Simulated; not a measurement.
# How the conductance of NiSi2/Si/NiSi2 changes with thickness

Aim: the conductance of NiSi2/Si/NiSi2 junctions as the barrier thickens. Both electrodes are NiSi2 fluorite(111) turned by 180 degrees (type B); the barrier is Si diamond(111) (whole bilayers). In the first transport cell, after relaxation, the nearest pair of electrode and barrier is Si–Si at 2.37 Å, along the normal, at the lower face and Si–Si at 2.37 Å, along the normal, at the upper one. All share a net of side 3.84 Å, which strains the lower electrode by +0.0 % and the barrier by -0.7 %, against typed lattice constants near PBE's. The first steps treat the bulk electrodes alone.

Calculated with an electronic-structure code; PBE DFT, plane waves, PAW files, in the first sound run; inputs show where later runs differ.

### Step 1. The starting structure

Symmetry: Fm-3m, No. 225, cubic system. The conventional cell has a = 5.430 Å, b = 5.430 Å, c = 5.430 Å, α = 90.00°, β = 90.00°, γ = 90.00°. Nearest to Si lie 4 Ni at 2.35 Å. Nearest to Ni lie 8 Si at 2.35 Å. Farther neighbours are not listed.

As a file:

```cif
data_structure
_symmetry_space_group_name_H-M 'Fm-3m'
_symmetry_Int_Tables_number 225
_cell_length_a 5.4303
_cell_length_b 5.4303
_cell_length_c 5.4303
_cell_angle_alpha 90.000
_cell_angle_beta 90.000
_cell_angle_gamma 90.000
_cell_volume 160.13
loop_
_atom_site_label
_atom_site_type_symbol
_atom_site_symmetry_multiplicity
_atom_site_Wyckoff_symbol
_atom_site_fract_x
_atom_site_fract_y
_atom_site_fract_z
_atom_site_occupancy
Si1 Si 8 c 0.25000 0.25000 0.75000 1
Ni1 Ni 4 b 0.50000 0.50000 0.50000 1
```

### Step 2. The strained electrode

The electrode is held to the junction's net and relaxed along the normal; its spacing is used for the ideal lead layers.

The input, input.yaml:

```yaml
crystal:
  lattice:
    - [3.84, 0.0, 0.0]
    - [-1.92, 3.3255375505, 0.0]
    - [0.0, 0.0, 9.4043325761]
  atoms:
    - { symbol: Si, position: [0.0, 0.0, 0.0] }
    - { symbol: Ni, position: [0.6666666667, 0.3333333333, 0.0833333333] }
    - { symbol: Si, position: [0.3333333333, 0.6666666667, 0.1666666667] }
    - { symbol: Si, position: [0.6666666667, 0.3333333333, 0.3333333333] }
    - { symbol: Ni, position: [0.3333333333, 0.6666666667, 0.4166666667] }
    - { symbol: Si, position: [0.0, 0.0, 0.5] }
    - { symbol: Si, position: [0.3333333333, 0.6666666667, 0.6666666667] }
    - { symbol: Ni, position: [0.0, 0.0, 0.75] }
    - { symbol: Si, position: [0.6666666667, 0.3333333333, 0.8333333333] }
kpoints:
  mp_grid: { grid: [12, 12, 3] }
scf:
  occupations: { method: fermi_dirac, width: 0.1 }
  max_iter: 150
hamiltonian:
  xc: pbe
relax:
  f_tol: 0.01
  max_steps: 40
  cell: { fix: [a, b, angles] }
```

Launch:

```
$ dft run input.yaml --threads 8 --pin off --max-ram 24576MiB --backend cpu --events-out ev --progress --plain --runs-dir out
```

Numbers of over 12 decimals in the logs are rounded to 6 here.

Log:

```text
Engine: dft, aarch64-unknown-linux-gnu
Pseudopotentials: kind: paw
Pseudopotential: Si, paw, valence charge 4, recommended cutoff 420 eV (normal), Si.paw
Pseudopotential: Ni, paw, valence charge 18, recommended cutoff 420 eV (normal), Ni.paw
Functional definition: PBE
  parameter kappa = 0.804
  parameter beta = 0.066725
  exchange = pbe_x(kappa = kappa, mu = beta*pi^2/3)
  correlation = pbe_c(beta = beta)
Crystal: 9 atoms, lattice volume = 120.094 Å³
Basis set: ecut = 420 eV, 2287 PW (Γ), exchange–correlation on 54×54×128 points (8 copies of the dense FFT grid, shifted against one another)
Bands: 48, of which v1, the nominal top of the filled ones, is band 39 counted from 1 (38 counted from 0)
Symmetry: 36 space group operations
Space group: R-3m (ITA 166), of the structure as read, at distance tolerance 4.9e-5 Å
k-points: 50 of 432
Non-local potential: Si, projectors of the file, l = 0: 2, l = 1: 2, l = 2: 2
Non-local potential: Ni, projectors of the file, l = 0: 3, l = 1: 2, l = 2: 3, l = 3: 1
PAW form: soft (Blöchl's): semilocal exchange-correlation on the pseudo side does not see the compensation charge
PAW one-centre angular grid: Si, 110 points (default); XC on 64 Gauss nodes
PAW one-centre angular grid: Ni, 590 points (default); XC on 64 Gauss nodes
Initial density: superposition of atomic densities (neutral atoms: chi_scale 0, normalization atom), corrected by the library's trained network
Initial wavefunctions: pseudopotential atomic-orbital guess
Functional: x = pbe(κ = 0.804, μ = 0.219515), c = pbe(β = 0.066725)
SCF iter   1: F=—  HF=-21337.252543 eV  |F-HF|=—  |Δ(HF+E_count)|=         —  Δρ=1.04e-2  dr2=9.25e-2  ethr=1.77e-3  ⟨swp⟩=7.7  Hψ=10312  notcnv=0  defer=3
preconditioner: auto → Kerker (q_TF=auto, 2.539 Å⁻¹)  [metal: Δε(μ)=0.023 eV  Ē_g=7.331 eV  σ=0.100 eV  W_gap=0.06  n_scr=36 (ndim 8)  ℏωp=24.9 eV  f_vac=0.000  D(μ)=2.76/eV (n_scr^D=24)]
SCF iter   2: F=—  HF=-21337.244016 eV  |F-HF|=—  |Δ(HF+E_count)|=   8.53e-3  Δρ=4.25e-3  dr2=1.88e-2  ethr=1.19e-4  ⟨swp⟩=2.0  Hψ=3000  notcnv=0  defer=3
SCF iter   3: F=—  HF=-21337.242056 eV  |F-HF|=—  |Δ(HF+E_count)|=   1.96e-3  Δρ=5.51e-4  dr2=2.65e-4  ethr=2.40e-5  ⟨swp⟩=1.4  Hψ=2597  notcnv=0  defer=4
SCF iter   4: F=—  HF=-21337.242208 eV  |F-HF|=—  |Δ(HF+E_count)|=   1.52e-4  Δρ=1.99e-4  dr2=6.47e-5  ethr=3.40e-7  ⟨swp⟩=2.0  Hψ=4337  notcnv=0  defer=4
SCF iter   5: F=—  HF=-21337.242202 eV  |F-HF|=—  |Δ(HF+E_count)|=   5.55e-6  Δρ=2.20e-4  dr2=4.10e-5  ethr=8.30e-8  ⟨swp⟩=2.0  Hψ=3733  notcnv=0  defer=4
SCF iter   6: F=—  HF=-21337.242205 eV  |F-HF|=—  |Δ(HF+E_count)|=   2.41e-6  Δρ=6.04e-5  dr2=4.61e-6  ethr=5.26e-8  ⟨swp⟩=2.1  Hψ=3358  notcnv=0  defer=4
SCF iter   7: F=—  HF=-21337.242206 eV  |F-HF|=—  |Δ(HF+E_count)|=   1.89e-6  Δρ=1.16e-5  dr2=2.35e-7  ethr=5.91e-9  ⟨swp⟩=2.0  Hψ=3400  notcnv=0  defer=4
SCF iter   8: F=-21337.242207 eV  HF=-21337.242207 eV  |F-HF|=1.08e-9  |Δ(HF+E_count)|=   1.50e-7  Δρ=2.55e-6  dr2=1.10e-8  ethr=1.28e-10  ⟨swp⟩=4.1  Hψ=8449  notcnv=0
SCF 1 converged in 8 iterations: F = -21337.242207 eV  dr2 = 1.10e-8
  greatest PAW one-centre occupation: 1.000 electrons in one spin orbital (limit 2), on the Ni atom at site 7 (counted from 0), in its partial waves of l = 1
relax step   1: F+E_penalty+E_count = -21337.24220659 eV  Δ(F+E_penalty+E_count) = +0.000e0 eV  max|allowed force component| = 3.279e-2 eV/Å  Δτ_max = 0.0000 Å  P = +1.161 GPa  Ω = 120.094 Å³  fix = [a, b, alpha, beta, gamma]  reactions: a +0.713, b +0.713 GPa  (8 SCF iters, dr2 threshold 1.00e-7 eV, accepted)
Crystal: 9 atoms, lattice volume = 120.669 Å³
Basis set: ecut = 420 eV, 2323 PW (Γ), exchange–correlation on 54×54×128 points (8 copies of the dense FFT grid, shifted against one another)
Initial density: handed on by an earlier stage of this run
Initial wavefunctions: those handed on with the density
iter 1 solved again at ethr=9.67e-7 eV; its pass at ethr=3.10e-3 eV (dr2=7.55e-4 eV) is discarded
SCF iter   1: F=—  HF=-21337.248298 eV  |F-HF|=—  |Δ(HF+E_count)|=         —  Δρ=9.91e-4  dr2=6.29e-4  ethr=9.67e-7  ⟨swp⟩=2.2  Hψ=10981  notcnv=0
preconditioner: auto → Kerker (q_TF=auto, 2.537 Å⁻¹)  [metal: Δε(μ)=0.019 eV  Ē_g=7.325 eV  σ=0.100 eV  W_gap=0.05  n_scr=36 (ndim 8)  ℏωp=24.8 eV  f_vac=0.002  D(μ)=2.71/eV (n_scr^D=24)]
SCF iter   2: F=—  HF=-21337.248177 eV  |F-HF|=—  |Δ(HF+E_count)|=   1.22e-4  Δρ=4.06e-4  dr2=1.28e-4  ethr=8.06e-7  ⟨swp⟩=1.1  Hψ=2478  notcnv=0
SCF iter   3: F=—  HF=-21337.248158 eV  |F-HF|=—  |Δ(HF+E_count)|=   1.81e-5  Δρ=1.88e-4  dr2=3.26e-5  ethr=1.64e-7  ⟨swp⟩=1.1  Hψ=2428  notcnv=0
SCF iter   4: F=—  HF=-21337.248156 eV  |F-HF|=—  |Δ(HF+E_count)|=   2.22e-6  Δρ=9.10e-5  dr2=9.60e-6  ethr=4.18e-8  ⟨swp⟩=2.2  Hψ=3497  notcnv=0
iter 5 did not close the SCF: its close was put off for the readings that it lacked (scf_convergence_deferred on its scf_iter line)
SCF iter   5: F=-21337.248156 eV  HF=-21337.248156 eV  |F-HF|=3.93e-8  |Δ(HF+E_count)|=   2.86e-7  Δρ=1.65e-5  dr2=4.63e-7  ethr=1.23e-8  ⟨swp⟩=1.7  Hψ=3063  notcnv=0
SCF iter   6: F=-21337.248157 eV  HF=-21337.248157 eV  |F-HF|=4.23e-9  |Δ(HF+E_count)|=   1.92e-7  Δρ=7.07e-6  dr2=5.67e-8  ethr=5.94e-10  ⟨swp⟩=2.9  Hψ=8816  notcnv=0
SCF 2 converged in 6 iterations: F = -21337.248157 eV  dr2 = 5.67e-8
relax step   2: F+E_penalty+E_count = -21337.24815665 eV  Δ(F+E_penalty+E_count) = -5.950e-3 eV  max|allowed force component| = 1.990e-2 eV/Å  Δτ_max = 0.0049 Å  P = +0.465 GPa  Ω = 120.669 Å³  energy of the carried Pulay correction = -1.587e-4 eV  fix = [a, b, alpha, beta, gamma]  reactions: a +0.236, b +0.236 GPa  (6 SCF iters, dr2 threshold 9.00e-7 eV, accepted)
Crystal: 9 atoms, lattice volume = 121.165 Å³
Basis set: ecut = 420 eV, 2335 PW (Γ), exchange–correlation on 54×54×128 points (8 copies of the dense FFT grid, shifted against one another)
iter 1 solved again at ethr=7.65e-7 eV; its pass at ethr=3.10e-3 eV (dr2=5.96e-4 eV) is discarded
SCF iter   1: F=—  HF=-21337.249874 eV  |F-HF|=—  |Δ(HF+E_count)|=         —  Δρ=8.74e-4  dr2=4.76e-4  ethr=7.65e-7  ⟨swp⟩=2.2  Hψ=10964  notcnv=0
preconditioner: auto → Kerker (q_TF=auto, 2.535 Å⁻¹)  [metal: Δε(μ)=0.044 eV  Ē_g=7.297 eV  σ=0.100 eV  W_gap=0.11  n_scr=36 (ndim 8)  ℏωp=24.8 eV  f_vac=0.002  D(μ)=2.69/eV (n_scr^D=24)]
SCF iter   2: F=—  HF=-21337.249773 eV  |F-HF|=—  |Δ(HF+E_count)|=   1.00e-4  Δρ=3.63e-4  dr2=1.00e-4  ethr=6.10e-7  ⟨swp⟩=1.1  Hψ=2476  notcnv=0
SCF iter   3: F=—  HF=-21337.249762 eV  |F-HF|=—  |Δ(HF+E_count)|=   1.17e-5  Δρ=1.66e-4  dr2=2.57e-5  ethr=1.29e-7  ⟨swp⟩=1.0  Hψ=2400  notcnv=0
SCF iter   4: F=—  HF=-21337.249760 eV  |F-HF|=—  |Δ(HF+E_count)|=   1.21e-6  Δρ=8.17e-5  dr2=7.78e-6  ethr=3.30e-8  ⟨swp⟩=2.2  Hψ=3591  notcnv=0
iter 5 did not close the SCF: its close was put off for the readings that it lacked (scf_convergence_deferred on its scf_iter line)
SCF iter   5: F=-21337.249761 eV  HF=-21337.249761 eV  |F-HF|=3.39e-8  |Δ(HF+E_count)|=   2.63e-7  Δρ=1.51e-5  dr2=3.78e-7  ethr=9.97e-9  ⟨swp⟩=1.8  Hψ=3237  notcnv=0
SCF iter   6: F=-21337.249761 eV  HF=-21337.249761 eV  |F-HF|=6.73e-10  |Δ(HF+E_count)|=   1.63e-7  Δρ=6.99e-6  dr2=5.38e-8  ethr=4.85e-10  ⟨swp⟩=2.9  Hψ=8602  notcnv=0
SCF 3 converged in 6 iterations: F = -21337.249761 eV  dr2 = 5.38e-8
relax step   3: F+E_penalty+E_count = -21337.24976079 eV  Δ(F+E_penalty+E_count) = -1.604e-3 eV  max|allowed force component| = 1.781e-3 eV/Å  Δτ_max = 0.0049 Å  P = -0.119 GPa  Ω = 121.165 Å³  energy of the carried Pulay correction = -2.952e-4 eV  fix = [a, b, alpha, beta, gamma]  reactions: a -0.178, b -0.178 GPa  (6 SCF iters, dr2 threshold 9.00e-7 eV, accepted)
Initial wavefunctions: pseudopotential atomic-orbital guess (no wavefunctions were taken with the density)
iter 1 solved again at ethr=3.75e-6 eV; its pass at ethr=3.10e-3 eV (dr2=2.93e-3 eV) is discarded
SCF iter   1: F=—  HF=-21337.249890 eV  |F-HF|=—  |Δ(HF+E_count)|=         —  Δρ=2.01e-4  dr2=1.08e-6  ethr=3.75e-6  ⟨swp⟩=2.8  Hψ=15295  notcnv=0
eigensolver tolerance schedule: the retry pair's looser diagonalisation over-reported the residual by 2719.50 of it (diagonalisation noise at an unbounded share of the residual, at the tolerance the schedule requests for it); recorded, not acted on — ethr = c·dr2/N_el stays at c = 1.0e-1
SCF iter   2: F=—  HF=-21337.250017 eV  |F-HF|=—  |Δ(HF+E_count)|=   1.27e-4  Δρ=1.02e-4  dr2=2.88e-7  ethr=1.38e-9  ⟨swp⟩=2.9  Hψ=4912  notcnv=0
SCF iter   3: F=—  HF=-21337.250077 eV  |F-HF|=—  |Δ(HF+E_count)|=   6.02e-5  Δρ=4.06e-6  dr2=1.61e-8  ethr=3.69e-10  ⟨swp⟩=1.0  Hψ=2404  notcnv=0
SCF iter   4: F=—  HF=-21337.250077 eV  |F-HF|=—  |Δ(HF+E_count)|=   3.95e-9  Δρ=1.11e-6  dr2=2.72e-9  ethr=2.06e-11  ⟨swp⟩=2.2  Hψ=3087  notcnv=0
SCF iter   5: F=—  HF=-21337.250077 eV  |F-HF|=—  |Δ(HF+E_count)|=   1.52e-9  Δρ=5.00e-7  dr2=5.29e-10  ethr=3.48e-12  ⟨swp⟩=2.0  Hψ=3482  notcnv=0
SCF iter   6: F=-21337.250077 eV  HF=-21337.250077 eV  |F-HF|=7.28e-12  |Δ(HF+E_count)|=  4.98e-10  Δρ=6.11e-8  dr2=4.01e-12  ethr=1.00e-12  ⟨swp⟩=3.0  Hψ=9661  notcnv=0
SCF 4 converged in 6 iterations: F = -21337.250077 eV  dr2 = 4.01e-12
relax step   4: F+E_penalty+E_count = -21337.25007692 eV  Δ(F+E_penalty+E_count) = -3.161e-4 eV  max|allowed force component| = 1.818e-3 eV/Å  Δτ_max = 0.0000 Å  P = -0.118 GPa  Ω = 121.165 Å³  fix = [a, b, alpha, beta, gamma]  reactions: a -0.178, b -0.178 GPa  stress off target by 2.61e-3 GPa on what of the cell is left free  SCF on the basis re-selected at this cell (its energy is not comparable with the rows above)  (6 SCF iters)
basis re-selected at this cell: Δ(F+E_penalty+E_count) = -3.161e-4 eV, ΔP = +0.001 GPa vs the last step (what re-selecting the basis moved, of the pressure what is left beyond the Pulay correction that the steps carried, after the strain that the cell walked since its last selection, with what the two solves' SCF thresholds leave and, on support functions, any second-order correction that the steps lacked; it is no m [...]
SCF converged after 6 iterations
Free energy (F): -21337.250077 eV
Harris-Foulkes:  -21337.250077 eV  (|F-HF|=7.28e-12)
Internal energy: -21337.161385 eV  (E = F + TS)
E sigma→0 (E₀):  -21337.205731 eV
Entropy (-TS):   -0.088692 eV (-9.855 meV/atom)
Fermi energy:    12.854142 eV
--- Per-component energies (eV) ---
  E_band       = -1054.656728
  E_kinetic    = 1107.518555
  E_local      = -14804.914671  (includes V_loc(G=0)·N_el)
  E_nonlocal   = 2038.793466
  E_hartree    = 6399.499385
  E_xc         = -596.351401
  E_vxc        = -623.499574  (∫ρ·V_xc dr)
  E_paw        = -7954.306850  (= ΣΔE_a)
  E_vpaw       = -1571.555117  (= ΣTr[D̂ρ^β])
  E_aug_tail   = 0.001692  (compensation charges beyond the density's cutoff)
  E_ewald      = -7527.401562
  E_smearing   = -0.088692  (= −TS)
  E_closure    = 0.000000  (closes the sum)
  Σ components = -21337.250077   (vs F -21337.250077, Δ=0.00e0)
--- Forces (eV/Å), atoms counted from 1 ---
  atom   1  Si    -0.00000000    -0.00000000    -0.00181799
  atom   2  Ni     0.00000000    -0.00000000     0.00000000
  atom   3  Si     0.00000000     0.00000000     0.00181799
  atom   4  Si    -0.00000000    -0.00000000    -0.00181799
  atom   5  Ni    -0.00000000    -0.00000000     0.00000000
  atom   6  Si     0.00000000     0.00000000     0.00181799
  atom   7  Si    -0.00000000    -0.00000000    -0.00181799
  atom   8  Ni     0.00000000     0.00000000     0.00000000
  atom   9  Si     0.00000000     0.00000000     0.00181799
  max |Σ_I F_I| component: 2.10e-16 eV/Å
--- Stress (GPa, compression-positive) ---
       -0.177903      -0.000000      -0.000000
       -0.000000      -0.177903       0.000000
        0.000000      -0.000000       0.002613
  P = ⅓ Tr σ = -0.1177 GPa (-1.177 kbar)
--- Relaxed structure (3 steps of the walk, 3 accepted, 1 SCFs on fresh bases) ---
  F+E_penalty+E_count = -21337.25007692 eV   max|allowed force component| = 1.818e-3 eV/Å   (the final SCF, on the basis selected at the relaxed cell)
  cell:  # Å, volume = 121.1655 Å³
    - [3.840000, 0, 0]
    - [-1.920000, 3.325538, 0]
    - [0, 0, 9.488241]
  atoms:
    - { symbol: Si, position: [0, 0, -0.00103583] }
    - { symbol: Ni, position: [0.666667, 0.333333, 0.083333] }
    - { symbol: Si, position: [0.333333, 0.666667, 0.167702] }
    - { symbol: Si, position: [0.666667, 0.333333, 0.332298] }
    - { symbol: Ni, position: [0.333333, 0.666667, 0.416667] }
    - { symbol: Si, position: [0, 0, 0.501036] }
    - { symbol: Si, position: [0.333333, 0.666667, 0.665631] }
    - { symbol: Ni, position: [0, 0, 0.750000] }
    - { symbol: Si, position: [0.666667, 0.333333, 0.834369] }
```

It took 8.6 s on 8 threads of Arm Neoverse V2, shared host; peak memory 0.73 GiB.

This run has no spin polarisation, although Ni can carry a moment.

Step by step:

```tsv
step	energy less that of the first step (eV)	largest force component (eV/Å)	pressure (GPa)	volume (Å³)
1	0.0000	0.0328	1.16	120.09
2	-0.0060	0.0199	0.46	120.67
3	-0.0076	0.0018	-0.12	121.17
4*	-0.0079	0.0018	-0.12	121.17
```

Relaxation steps marked * repeat the geometry before them on a plane-wave basis chosen anew for their cell, so energy and pressure can jump there.

Forces are held to the 36 operations that the run works with; a distortion that breaks them can't arise in this run.

```tsv
cell as run	before	after	change
a (Å)	3.840	3.840	-0.0 %
b (Å)	3.840	3.840	-0.0 %
c (Å)	9.404	9.488	+0.9 %
volume (Å³/atom)	13.34	13.46	+0.9 %
```

This step gave:

```
free energy  : -21337.2501 eV
Fermi energy : 12.85 eV
pressure     : -0.1177 GPa
```

The relaxation ends with a largest force component of 0.0018 eV/Å.

(Part 1 of 6 ends here.)

[Logs are printed without paths, hosts, clocks, repeated set-up lines and the standing remarks that a program may print on its own settings, such as how far it seeks lower states.]

[Hosts, paths, dates, database ids (printed as entryN), source tags and the programs' standing remarks are cut or masked in the printed files.]
